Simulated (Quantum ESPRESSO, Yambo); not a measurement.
# PtS2 (1T monolayer): G0W0 with and without spin-orbit coupling, part 2 of 2

Is the spin-orbit change of the gap of PtS2 (1T monolayer) the same in DFT and in GW?

Quantum ESPRESSO 7.5 and Yambo 5.3.0; PBE and many-body steps on it, plane waves. Known limits of the many-body steps: not at the basis limit; no spin polarisation; d states lean on the start; no spin-orbit coupling in some runs.

So far. Step 4 (Scalar-relativistic): The gap on the mesh goes from 2.04 eV to 3.27 eV, a correction of +1.23 eV. Step 5 (Empty states on the mesh, 6×6×1 mesh, 292 bands): On this mesh the gap is 1.987 eV.

## 6. Conversion and set-up

This step: Yambo 5.3.0; conversion and set-up on PBE with spin-orbit coupling, plane waves, norm-conserving pseudopotentials.

Launch:

```
(cd o/x.save; p2y > p2y.log; mv SAVE ../..); yambo > setup.log
```

What it wrote:

```text
 Yambo, version 5.3.0

 [02] CORE Variables Setup
 =========================

  [02.01] Unit cells
  ==================

  Cell kind             :  HCP
  Atoms in the cell     :  Pt  S
  number of Pt atoms    :  1
  number of S  atoms    :  2

  List of atomic masses
  Mass of Pt    :  195.0800
  Mass of S     :  32.06000

  List of atomic coordinates    : [cc]
  Pt1       :   0.00000   0.00000  14.17295  order 1
  S1       : -0.33765E-09   3.8988       16.493      order 2
  S2       :   3.37650   1.94942  11.85264  order 3

[...]
BZ  Q-points                                      :   36

 K/Q-points units:
 rlu = crystal or reduced units; cc = cartesian coordinates; iku = interal k-units

 Q [1]          [rlu]:  0.000000  0.000000  0.000000
 Q [2]          [rlu]:  0.89679E-17  0.16667       0.0000
 Q [3]          [rlu]:  0.17936E-16  0.33333       0.0000
 Q [4]          [rlu]: -0.26904E-16 -0.50000       0.0000
 Q [5]          [rlu]:  0.166667  0.166667  0.000000
 Q [6]          [rlu]:  0.166667  0.333333  0.000000
 Q [7]          [rlu]:  0.333333  0.333333  0.000000

  [03.01] X indexes
  =================

   [03.01.01] Sigma indexes
   ========================

 [06] Game Over & Game summary
```

## 7. With spin-orbit coupling

This step: G0W0 on PBE with spin-orbit coupling, plane waves, norm-conserving pseudopotentials.

Contents of gw3.in:

```
HF_and_locXC
gw0
dyson
ppa
em1d
rim_cut
rim_w
RandQpts= 3000000
RandGvec= 100 RL
CUTGeo= "slab z"
RandGvecW= 9 RL
EXXRLvcs= 76 Ry
VXCRLvcs= 304 Ry
Chimod= "HARTREE"
% BndsRnXp
 1 | 292 |
%
NGsBlkXp= 10.5 Ry
% LongDrXp
 1 | 1 | 0 |
%
% GbndRnge
 1 | 292 |
%
DysSolver= "n"
ExtendOut
PPAPntXp= 27.21138 eV
% QPkrange
 5 | 5 | 27 | 34 |
 2 | 2 | 27 | 34 |
 1 | 1 | 27 | 34 |
%
```

Launch:

```
OMP_NUM_THREADS=1 mpirun -n 4 yambo -F gw3.in -J gw3 -C gw3 > gw3.log
```

What it wrote:

```text
 Yambo, version 5.3.0

 [02] CORE Variables Setup
 =========================

  [... cell, symmetries and grids as in the set-up ...]

  [02.05] Energies & Occupations
  ==============================

  [X] === General ===
  [X] Electronic Temperature                        :  0.000000  0.000000 [eV K]
  [X] Bosonic    Temperature                        :  0.000000  0.000000 [eV K]
  [X] Finite Temperature mode                       : no
  [X] El. density                                   :  0.18084E+24 [cm-3]
  [X] Fermi Level                                   : -0.818957 [eV]

  [X] === Gaps and Widths ===
  [X] Conduction Band Min                           :  1.987235 [eV]
  [X] Valence Band Max                              :  0.000000 [eV]
  [X] Filled Bands                                  :  30
  [X] Empty Bands                                   :   31  292
  [X] Direct Gap                                    :  2.001877 [eV]
  [X] Direct Gap localized at k                     :  2
  [X] Indirect Gap                                  :  1.987235 [eV]
  [X] Indirect Gap between kpts                     :   5   2
  [X] Last valence band width                       :  1.422635 [eV]
  [X] 1st conduction band width                     :  1.018067 [eV]

 [03] Transferred momenta grid and indexing
 ==========================================

 IBZ Q-points                                      :   7
 BZ  Q-points                                      :   36

 K/Q-points units:
 rlu = crystal or reduced units; cc = cartesian coordinates; iku = interal k-units

 Q [1]          [rlu]:  0.000000  0.000000  0.000000
 Q [2]          [rlu]:  0.89679E-17  0.16667       0.0000
 Q [3]          [rlu]:  0.17936E-16  0.33333       0.0000
[...]
RL volume               :  0.221578 [a.u.]
  Integrated volume       :  0.221567 [a.u.]

  [09.03] RIM integrals
  =====================

  Comparison between head Wc = W - v averages: < Wc > [au] RIM-W/RIM

   < -Wc [Q = 1] > 0.354747E-1 0.431869E-4 * < -Wc [Q = 2] > 0.005421 0.005231
   < -Wc [Q = 3] > 0.972319E-3 0.952536E-3 * < -Wc [Q = 4] > 0.326230E-3 0.322692E-3
   < -Wc [Q = 5] > 0.001425 0.001390 * < -Wc [Q = 6] > 0.459682E-3 0.454028E-3
   < -Wc [Q = 7] > 0.213292E-3 0.211033E-3

  Comparison between head Wc = W - v averages: < Wc > [au] RIM-W/RIM

   < -Wc [G = 1,G`=0] > 0.354747E-1 0.431869E-4 * < -Wc [G = 2,G`=0] >-0.002265 0.000000
   < -Wc [G = 3,G`=0] >-0.002265 0.000000 * < -Wc [G = 4,G`=0] > 0.490726E-4  0.00000
   < -Wc [G = 5,G`=0] > 0.490305E-4  0.00000 * < -Wc [G = 6,G`=0] > 0.116573E-3  0.00000
   < -Wc [G = 7,G`=0] > 0.116612E-3  0.00000 * < -Wc [G = 8,G`=0] >-0.307371E-4  0.00000
   < -Wc [G = 9,G`=0] >-0.307382E-4  0.00000

 [10] G0W0 (W PPA)
 =================

 [  GW  ] Bands range     :    1  292
 [GW/PPA] G damping       :  0.100000 [eV]

 QP @ state[ 1 ] K range:  1  2
 QP @ state[ 1 ] b range:   27   34
 QP @ state[ 2 ] K range:   5   5
 QP @ state[ 2 ] b range:   27   34

  Sc/G bands                                       :    1  292
  Sc/G damping                                     :  0.100000 ev
  Sc bands terminator                              : no
  Sx RL components                                 :  12631

  QP @ state[ 1 ] K range                          :  1  2
  QP @ state[ 1 ] b range                          :   27   34
  QP @ state[ 2 ] K range                          :   5   5
  QP @ state[ 2 ] b range                          :   27   34
  GF energies kind                                 : Perdew, Burke & Ernzerhof(X)+Perdew, Burke & Ernzerhof(C)
  GF WF`s kind                                     : Perdew, Burke & Ernzerhof(X)+Perdew, Burke & Ernzerhof(C)
  Xs energies kind                                 : Perdew, Burke & Ernzerhof(X)+Perdew, Burke & Ernzerhof(C)
  Xs WF`s kind                                     : Perdew, Burke & Ernzerhof(X)+Perdew, Burke & Ernzerhof(C)

 [14] Game Over & Game summary
```

This step gave:

```yaml
g0w0_gap_on_the_points_computed: 3.235 eV
starting_gap_on_the_mesh: 1.987 eV
k_of_the_valence_top: 0, 0.1667, 0
k_of_the_conduction_bottom: 0, 0.1667, 0
least_direct_g0w0_gap_on_the_computed_points: 3.235 eV
z_at_the_valence_top: 0.7480
z_at_the_conduction_bottom: 0.7548
```

Against G0W0 in Yambo (6×6×1 mesh, 146 bands, screening to 142.9 eV, Godby-Needs plasmon pole), the gap moves by −0.034 eV.

## 8. The runs together

| run | mesh | bands | screening cutoff (eV) | DFT gap (eV) | gap on the mesh (eV) | direct (eV) |
| --- | --- | --- | --- | --- | --- | --- |
| scalar-relativistic | 6×6×1 | 146 | 142.9 | 2.039 | 3.268 | 3.268 |
| with spin-orbit coupling | 6×6×1 | 292 | 142.9 | 1.987 | 3.235 | 3.235 |

## 9. Outcome

```yaml
scalar_relativistic: 3.268 eV
with_spin_orbit_coupling: 3.235 eV
known_limits: not at the basis limit; no spin polarisation; d states lean on the start; no spin-orbit coupling in some runs
```

What this shows: With spin-orbit coupling: −0.034 eV against scalar-relativistic, −0.052 eV of it in the start. Bands and cutoff are finite, so the gap is not at the basis limit. The miss can reach some tenths of an eV and take either sign; the mesh is an error of its own. In the G0W0 runs levels were corrected at 3 k points alone, so a gap called «on the mesh» is the least over those, and an edge elsewhere would be missed. A denser mesh or path gives a starting gap of 1.77 eV: the GW mesh misses a band edge, so its gaps are not the fundamental one. The runs have no spin polarisation. For a closed low-spin shell that is the natural state; where a d or f shell is open it is a constraint, and the gap is then not the crystal's own. With d states at the gap, one-shot GW leans hard on its start.

[Paths, hosts, dates, memory and timing lines, banners, echoed tables and standing remarks are left out of the program output.]

[Logs are printed without paths, hosts, clocks, repeated set-up lines and the standing remarks that a program may print on its own settings, such as how far it seeks lower states.]

[Runs of the session that timed out or met a known fault of the program may be left out.]

[Hosts, paths, dates, database ids (printed as entryN), source tags and the programs' standing remarks are cut or masked in the printed files.]
